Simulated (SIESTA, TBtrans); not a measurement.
**1 layer of CaO(001) between Nb(100) leads: electron transport, first of a series**

How does the conductance change along a series of junctions, the first being 1 layer of CaO(001) between Nb(100) leads? The current runs along the third cell vector; the first and last atoms are layers of the leads.

Main program and level: SIESTA 5.4.2 and TBtrans 5.4.2; LDA, numerical atomic orbitals (DZP), PseudoDojo norm-conserving files converted to PSML; Green functions with half-infinite leads, in the first sound run; inputs show where later runs differ.

### Step 1. Set-up

The cell holds 15 atoms: 13 Nb, 1 O and 1 Ca. Cell: a = 3.320 Å, b = 3.320 Å, c = 24.320 Å, α = 90.0°, β = 90.0°, γ = 90.0°. Regions: left electrode layer, 4 atoms (4 Nb); scattering region, 7 atoms (5 Nb, 1 O and 1 Ca); right electrode layer, 4 atoms (4 Nb). The structure's axis is c.

Structure file:

```xyz
15
Lattice="3.3200 0.0000 0.0000 0.0000 3.3200 0.0000 0.0000 0.0000 24.3200" Properties=species:S:1:pos:R:3 pbc="T T T"
Nb    0.0000    0.0000    0.8300
Nb    1.6600    1.6600    2.4900
Nb    0.0000    0.0000    4.1500
Nb    1.6600    1.6600    5.8100
Nb    0.0000    0.0000    7.4700
Nb    1.6600    1.6600    9.1300
O     1.6600    1.6600   11.3300
Ca    0.0000    0.0000   11.3300
Nb    1.6600    1.6600   13.5300
Nb    0.0000    0.0000   15.1900
Nb    1.6600    1.6600   16.8500
Nb    0.0000    0.0000   18.5100
Nb    1.6600    1.6600   20.1700
Nb    0.0000    0.0000   21.8300
Nb    1.6600    1.6600   23.4900
```

### Step 2. Bulk run of the lead

First the electrode alone: a periodic run of one principal layer, saved for the self-energies. Its Fermi level is the reference for all that follows.

ELEC.fdf reads:

```
SystemLabel ELEC
NumberOfAtoms 4
NumberOfSpecies 3
%block ChemicalSpeciesLabel
  1 41 Nb
  2 8 O
  3 20 Ca
%endblock ChemicalSpeciesLabel
LatticeConstant 1.0 Ang
%block LatticeVectors
  3.320000 0.000000 0.000000
  0.000000 3.320000 0.000000
  0.000000 0.000000 6.640000
%endblock LatticeVectors
AtomicCoordinatesFormat Ang
%block AtomicCoordinatesAndAtomicSpecies
  0.000000 0.000000 0.830000 1
  1.660000 1.660000 2.490000 1
  0.000000 0.000000 4.150000 1
  1.660000 1.660000 5.810000 1
%endblock AtomicCoordinatesAndAtomicSpecies
XC.Functional LDA
XC.Authors PW92
PAO.BasisSize DZP
PAO.EnergyShift 0.01 Ry
PAO.SplitNorm 0.15
Mesh.Cutoff 300 Ry
ElectronicTemperature 300 K
Spin non-polarized
MaxSCFIterations 200
SCF.MustConverge true
SCF.DM.Tolerance 0.0001
SCF.H.Tolerance 0.001 eV
SCF.Mixer.Method Pulay
SCF.Mixer.Weight 0.05
SCF.Mixer.History 10
WriteMullikenPop 1
%block kgrid.MonkhorstPack
  8 0 0 0.0
  0 8 0 0.0
  0 0 14 0.0
%endblock kgrid.MonkhorstPack
Diag.ParallelOverK true
TS.HS.Save true
TS.DE.Save true
```

On the command line:

```sh
> OMP_NUM_THREADS=1 mpirun -n 4 siesta ELEC.fdf > s0.lead.out
```

Log:

```text
[set-up: chosen lines alone; mixer, timer, moment and ruler lines and repeats of a warning are left out throughout]
                           *  WELCOME TO SIESTA  *
reinit: Reading from file ELEC.fdf
reinit: System Label: ELEC
Semicore shell(s) with  8 electrons included in the valence for Nb
Semicore shell(s) with  8 electrons included in the valence for Ca
%block PAO.Basis                 # Define Basis set
# WARNING: This information might be incomplete!
Nb                    5                    # Species label, number of l-shells
 n=4   0   1                         # n, l, Nzeta
   3.051
   1.000
 n=5   0   2                         # n, l, Nzeta
   7.874      5.931
   1.000      1.000
 n=4   1   1                         # n, l, Nzeta
   3.504
   1.000
 n=5   1   1                         # n, l, Nzeta
   7.874
   1.000
 n=4   2   2                         # n, l, Nzeta
   6.130      4.252
   1.000      1.000
O                     2                    # Species label, number of l-shells
 n=2   0   2                         # n, l, Nzeta
   3.554      2.318
   1.000      1.000
 n=2   1   2 P   1                   # n, l, Nzeta, Polarization, NzetaPol
   4.291      2.782
   1.000      1.000
Ca                    4                    # Species label, number of l-shells
 n=3   0   1                         # n, l, Nzeta
   3.202
   1.000
 n=4   0   2                         # n, l, Nzeta
   8.345      6.342
   1.000      1.000
 n=3   1   1                         # n, l, Nzeta
   3.640
   1.000
 n=4   1   1                         # n, l, Nzeta
   8.345
   1.000
%endblock PAO.Basis
siesta: System type = bulk
initatomlists: Number of atoms, orbitals, and projectors:      4    76    72
redata: Spin configuration                          = none
redata: Mesh Cutoff                                 =   300.0000 Ry
redata: Max. number of SCF Iter                     =      200
Total number of electrons:    52.000000
siesta: k-grid: Number of k-points = 488
Attempting to read DM from file... Failed...
InitMesh: MESH = 36 x 36 x 72 = 93312
InitMesh: Mesh cutoff (required, used) =   300.000   324.961 Ry
[...]
iscf     Eharris(eV)        E_KS(eV)     FreeEng(eV)     dDmax    Ef(eV) dHmax(eV)
   scf:    1    -6760.669433    -6779.302276    -6779.314323  0.535441 -3.371338  5.720705
   scf:    2    -6780.486143    -6779.899354    -6779.911112  0.037806 -3.455091  5.249262
   scf:    3    -6784.935114    -6783.111168    -6783.122526  0.337731 -4.375462  0.113439
   scf:    4    -6783.111331    -6783.112508    -6783.124146  0.012172 -4.338480  0.109777
   scf:    5    -6783.114507    -6783.113694    -6783.125236  0.005836 -4.382957  0.005076
   scf:    6    -6783.113676    -6783.113686    -6783.125235  0.000472 -4.379377  0.006323
   scf:    7    -6783.113698    -6783.113692    -6783.125238  0.000157 -4.380211  0.003223
mix: Pulay -- inversion failed, > SVD [rank/size] 3 / 6
   scf:    8    -6783.113694    -6783.113693    -6783.125239  0.000037 -4.380434  0.002493
   scf:    9    -6783.113694    -6783.113694    -6783.125239  0.000022 -4.380551  0.002060
   scf:   10    -6783.113695    -6783.113694    -6783.125239  0.000018 -4.380648  0.001700
   scf:   11    -6783.113695    -6783.113694    -6783.125239  0.000015 -4.380729  0.001402
   scf:   12    -6783.113697    -6783.113696    -6783.125239  0.000068 -4.381072  0.000107
SCF Convergence by DM+H criterion
max |DM_out - DM_in|         :     0.0000676153
max |H_out - H_in|      (eV) :     0.0001071982
SCF cycle converged after 12 iterations
[...]
siesta: E_KS(eV) =            -6783.1137
[...]
Max    0.000000    constrained
[...]
siesta: Final energy (eV):
siesta:  Band Struct. =   -1423.265284
siesta:       Kinetic =    1964.680166
siesta:       Hartree =     815.737362
siesta:         Edftu =       0.000000
siesta:       Eso     =       0.000000
siesta:    Ext. field =       0.000000
siesta:         Exch. =   -1282.372208
siesta:         Corr. =    -132.030793
siesta:     Bulk bias =       0.000000
siesta:   Exch.-corr. =   -1414.403000
siesta:  Ion-electron =   -3946.052550
siesta:       Ion-ion =   -4203.075674
siesta:       Ekinion =       0.000000
siesta: D3 dispersion =       0.000000
siesta:         Total =   -6783.113696
siesta:         Fermi =      -4.381072
[...]
WARNING: BASIS_ENTHALPY and BASIS_HARRIS_ENTHALPY files are deprecated. They will be removed in future releases.
[...]
Mulliken Atomic Populations:
Atom #   charge [q] valence [e]  Species
     1    -0.000000   13.000000  Nb
     2    -0.000000   13.000000  Nb
     3     0.000000   13.000000  Nb
     4     0.000000   13.000000  Nb
--------------------
 Total    -0.000000
[...]
Job completed
Job completed
```

The job ended after 15 s (4 MPI ranks of Arm Neoverse V2, shared host; peak memory 0.78 GiB).

Numbers from this step:

```yaml
free_energy: -6783.1252 eV
fermi_energy: -4.381 eV
orbitals: 76
largest_coupling_past_the_next_principal_layer: 0 eV
```

SIESTA lists orbital radii in bohr. The longest on the lead's atoms, 7.87 bohr, is 4.17 Å, so two such orbitals overlap up to 8.33 Å; the nearest atoms of layers two apart are 8.63 Å apart. The projectors of the pseudopotentials let the Hamiltonian reach a little farther than the overlap.

The open system couples each principal layer to its neighbours alone. The stored Hamiltonian has no element past the next layer.

### Step 3. The junction at zero bias, 15 atoms, case layers 1

This step: LDA, numerical atomic orbitals (DZP), PseudoDojo norm-conserving files converted to PSML; periodic run of the junction (SIESTA 5.4.2).

The junction runs as a periodic cell, and its Hamiltonian is saved for the transmission.

DEV.fdf reads:

```
SystemLabel DEV
NumberOfAtoms 15
NumberOfSpecies 3
%block ChemicalSpeciesLabel
  1 41 Nb
  2 8 O
  3 20 Ca
%endblock ChemicalSpeciesLabel
LatticeConstant 1.0 Ang
%block LatticeVectors
  3.320000 0.000000 0.000000
  0.000000 3.320000 0.000000
  0.000000 0.000000 24.320000
%endblock LatticeVectors
AtomicCoordinatesFormat Ang
%block AtomicCoordinatesAndAtomicSpecies
  0.000000 0.000000 0.830000 1
  1.660000 1.660000 2.490000 1
  0.000000 0.000000 4.150000 1
  1.660000 1.660000 5.810000 1
  0.000000 0.000000 7.470000 1
  1.660000 1.660000 9.130000 1
  1.660000 1.660000 11.330000 2
  0.000000 0.000000 11.330000 3
  1.660000 1.660000 13.530000 1
  0.000000 0.000000 15.190000 1
  1.660000 1.660000 16.850000 1
  0.000000 0.000000 18.510000 1
  1.660000 1.660000 20.170000 1
  0.000000 0.000000 21.830000 1
  1.660000 1.660000 23.490000 1
%endblock AtomicCoordinatesAndAtomicSpecies
XC.Functional LDA
XC.Authors PW92
PAO.BasisSize DZP
PAO.EnergyShift 0.01 Ry
PAO.SplitNorm 0.15
Mesh.Cutoff 300 Ry
ElectronicTemperature 300 K
Spin non-polarized
MaxSCFIterations 200
SCF.MustConverge true
SCF.DM.Tolerance 0.0001
SCF.H.Tolerance 0.001 eV
SCF.Mixer.Method Pulay
SCF.Mixer.Weight 0.05
SCF.Mixer.History 10
WriteMullikenPop 1
%block kgrid.MonkhorstPack
  8 0 0 0.0
  0 8 0 0.0
  0 0 2 0.0
%endblock kgrid.MonkhorstPack
%block TS.Elecs
  Left
  Right
%endblock TS.Elecs
%block TS.Elec.Left
  HS ELEC.TSHS
  DM-init bulk
  chemical-potential Left
  semi-inf-direction -A3
  electrode-position 1
  bulk true
  Eta 0.0001 eV
  Out-of-core true
  tbt.Out-of-core false
%endblock TS.Elec.Left
%block TS.Elec.Right
  HS ELEC.TSHS
  DM-init bulk
  chemical-potential Right
  semi-inf-direction +A3
  electrode-position end -1
  bulk true
  Eta 0.0001 eV
  Out-of-core true
  tbt.Out-of-core false
%endblock TS.Elec.Right
%block TS.ChemPots
  Left
  Right
%endblock TS.ChemPots
%block TS.ChemPot.Left
  mu V/2
  contour.eq
    begin
      C-Left
      T-Left
    end
%endblock TS.ChemPot.Left
%block TS.Contour.C-Left
  part circle
  from -80.0 eV + V/2 to -10 kT + V/2
  points 40
  method g-legendre
%endblock TS.Contour.C-Left
%block TS.Contour.T-Left
  part tail
  from prev to inf
  points 10
  method g-fermi
%endblock TS.Contour.T-Left
%block TS.ChemPot.Right
  mu -V/2
  contour.eq
    begin
      C-Right
      T-Right
    end
%endblock TS.ChemPot.Right
%block TS.Contour.C-Right
  part circle
  from -80.0 eV - V/2 to -10 kT - V/2
  points 40
  method g-legendre
%endblock TS.Contour.C-Right
%block TS.Contour.T-Right
  part tail
  from prev to inf
  points 10
  method g-fermi
%endblock TS.Contour.T-Right
TS.Elecs.Neglect.Principal true
TS.Contours.Eq.Pole 2.5 eV
%block TS.Contours.nEq
  neq
%endblock TS.Contours.nEq
%block TS.Contour.nEq.neq
  part line
  from -|V|/2 - 5 kT to |V|/2 + 5 kT
  delta 0.02 eV
  method mid-rule
%endblock TS.Contour.nEq.neq
Diag.ParallelOverK true
SaveElectrostaticPotential true
DM.UseSaveDM true
SolutionMethod diagon
TS.HS.Save true
```

On the command line:

```sh
> OMP_NUM_THREADS=1 mpirun -n 4 siesta DEV.fdf > s0.scf0.out
```

Log:

```text
[set-up: chosen lines alone; mixer, timer, moment and ruler lines and repeats of a warning are left out throughout]
                           *  WELCOME TO SIESTA  *
reinit: Reading from file DEV.fdf
reinit: System Label: DEV
Semicore shell(s) with  8 electrons included in the valence for Nb
Semicore shell(s) with  8 electrons included in the valence for Ca
# WARNING: This information might be incomplete!
siesta: System type = bulk
initatomlists: Number of atoms, orbitals, and projectors:     15   269   265
redata: Spin configuration                          = none
redata: Mesh Cutoff                                 =   300.0000 Ry
redata: Max. number of SCF Iter                     =      200
Total number of electrons:   185.000000
siesta: k-grid: Number of k-points = 77
Attempting to read DM from file... Failed...
InitMesh: MESH = 36 x 36 x 256 = 331776
InitMesh: Mesh cutoff (required, used) =   300.000   306.235 Ry
[...]
iscf     Eharris(eV)        E_KS(eV)     FreeEng(eV)     dDmax    Ef(eV) dHmax(eV)
   scf:    1   -23391.202348   -23508.891967   -23508.919595  1.535340 -3.277021 34.127817
   scf:    2   -20141.735564   -22491.034235   -22491.069480  1.412154 -3.176875215.067558
   scf:    3   -23558.692148   -23531.377026   -23531.415589  1.143167 -3.356028 14.270297
   scf:    4   -23533.347383   -23532.675264   -23532.713577  0.042816 -3.399846 14.103970
   scf:    5   -23522.879664   -23533.143086   -23533.193532  0.207689 -3.954220 20.935510
   scf:    6   -23538.499306   -23543.087032   -23543.133917  0.154325 -3.943875  6.322649
   scf:    7   -23515.652094   -23533.067004   -23533.108223  0.127334 -3.940730 22.466137
   scf:    8   -23534.500569   -23533.923697   -23533.965678  0.062772 -4.073538 22.154669
   scf:    9   -23542.756311   -23539.402190   -23539.448673  0.101580 -4.219106 15.744402
   scf:   10   -23529.779558   -23542.973586   -23543.020382  0.142958 -4.308010 10.178899
   scf:   11   -23544.497514   -23543.789305   -23543.836007  0.009711 -4.317276  8.579802
   scf:   12   -23542.365435   -23545.224865   -23545.274297  0.064940 -4.304745  4.462955
   scf:   13   -23545.413339   -23545.703889   -23545.753023  0.026781 -4.305981  1.113205
   scf:   14   -23545.627088   -23545.669087   -23545.718155  0.003014 -4.306805  1.628869
   scf:   15   -23545.720385   -23545.733833   -23545.783278  0.008170 -4.309063  0.262559
   scf:   16   -23545.734956   -23545.734693   -23545.784204  0.005056 -4.311395  0.095609
   scf:   17   -23545.734798   -23545.734790   -23545.784278  0.000514 -4.311778  0.029958
   scf:   18   -23545.734817   -23545.734833   -23545.784350  0.001631 -4.312225  0.034503
   scf:   19   -23545.734833   -23545.734848   -23545.784383  0.000328 -4.312108  0.012275
   scf:   20   -23545.734826   -23545.734849   -23545.784374  0.000656 -4.312902  0.038181
   scf:   21   -23545.734855   -23545.734856   -23545.784401  0.001170 -4.313603  0.020995
   scf:   22   -23545.734853   -23545.734857   -23545.784409  0.000148 -4.313729  0.005406
   scf:   23   -23545.734849   -23545.734853   -23545.784411  0.000171 -4.313859  0.004447
   scf:   24   -23545.734843   -23545.734848   -23545.784412  0.000157 -4.313990  0.002624
   scf:   25   -23545.734839   -23545.734844   -23545.784413  0.000115 -4.314065  0.001660
   scf:   26   -23545.734835   -23545.734839   -23545.784413  0.000141 -4.314137  0.000982
   scf:   27   -23545.734839   -23545.734839   -23545.784413  0.000049 -4.314216  0.000984
SCF Convergence by DM+H criterion
max |DM_out - DM_in|         :     0.0000486452
max |H_out - H_in|      (eV) :     0.0009844378
SCF cycle converged after 27 iterations
[...]
siesta: E_KS(eV) =           -23545.7348
[...]
Max    1.619791    constrained
[...]
siesta: Final energy (eV):
siesta:  Band Struct. =   -4994.128969
siesta:       Kinetic =    7048.350969
siesta:       Hartree =    3304.419678
siesta:         Edftu =       0.000000
siesta:       Eso     =       0.000000
siesta:    Ext. field =       0.000000
siesta:         Exch. =   -4446.754159
siesta:         Corr. =    -460.363764
siesta:     Bulk bias =       0.000000
siesta:   Exch.-corr. =   -4907.117922
siesta:  Ion-electron =  -14847.332365
siesta:       Ion-ion =  -14144.055199
siesta:       Ekinion =       0.000000
siesta: D3 dispersion =       0.000000
siesta:         Total =  -23545.734839
siesta:         Fermi =      -4.314216
siesta: Atomic forces (eV/Ang):
siesta:      1    0.000000    0.000000   -0.027034
siesta:      2   -0.000000    0.000000    0.107255
siesta:      3   -0.000000    0.000000   -0.261088
siesta:      4    0.000000    0.000000    0.322494
siesta:      5    0.000000   -0.000000    0.674195
siesta:      6   -0.000000    0.000000   -1.619791
siesta:      7    0.000000    0.000000    0.020640
siesta:      8    0.000000    0.000000   -0.000527
siesta:      9    0.000000    0.000000    1.606245
siesta:     10   -0.000000   -0.000000   -0.670599
siesta:     11    0.000000    0.000000   -0.316525
siesta:     12    0.000000   -0.000000    0.255045
siesta:     13   -0.000000   -0.000000   -0.099388
siesta:     14    0.000000    0.000000    0.020779
siesta:     15   -0.000000    0.000000    0.004719
siesta: ----------------------------------------
siesta:    Tot    0.000000    0.000000    0.016421
[...]
WARNING: BASIS_ENTHALPY and BASIS_HARRIS_ENTHALPY files are deprecated. They will be removed in future releases.
[...]
Mulliken Atomic Populations:
Atom #   charge [q] valence [e]  Species
     1    -0.000038   13.000038  Nb
     2     0.008578   12.991422  Nb
     3    -0.017338   13.017338  Nb
     4    -0.001255   13.001255  Nb
     5     0.005349   12.994651  Nb
     6    -0.217680   13.217680  Nb
     7    -0.770866    6.770866  O
     8     1.214513    8.785487  Ca
     9    -0.217527   13.217527  Nb
    10     0.005488   12.994512  Nb
    11    -0.001315   13.001315  Nb
    12    -0.017355   13.017355  Nb
    13     0.008596   12.991404  Nb
    14    -0.000045   13.000045  Nb
    15     0.000895   12.999105  Nb
--------------------
 Total     0.000000
[...]
Job completed
Job completed
```

Wall time 67 s (4 MPI ranks); peak memory 1.1 GiB.

This step gave:

```
free energy  : -23545.7844 eV
Fermi energy : -4.314 eV
orbitals     : 269
lead step    : -0.001854 eV
```

This run is periodic; the leads' self-energies come in only at the next step. Counted from each run's Fermi level, the end layer's on-site energies lie 0.0019 eV from those of the bulk electrode, a small step on average. The largest force on an atom between the electrode layers is 1.6 eV/Å, so this geometry lies well off its minimum at this level.

[end of part 1 of 4]

[Logs are printed without paths, hosts, clocks, repeated set-up lines and the standing remarks that a program may print on its own settings, such as how far it seeks lower states.]

[Hosts, paths, dates, database ids (printed as entryN), source tags and the programs' standing remarks are cut or masked in the printed files.]

[The hand estimate by Mott's formula is printed only where it lies within 25 % of the full integral.]
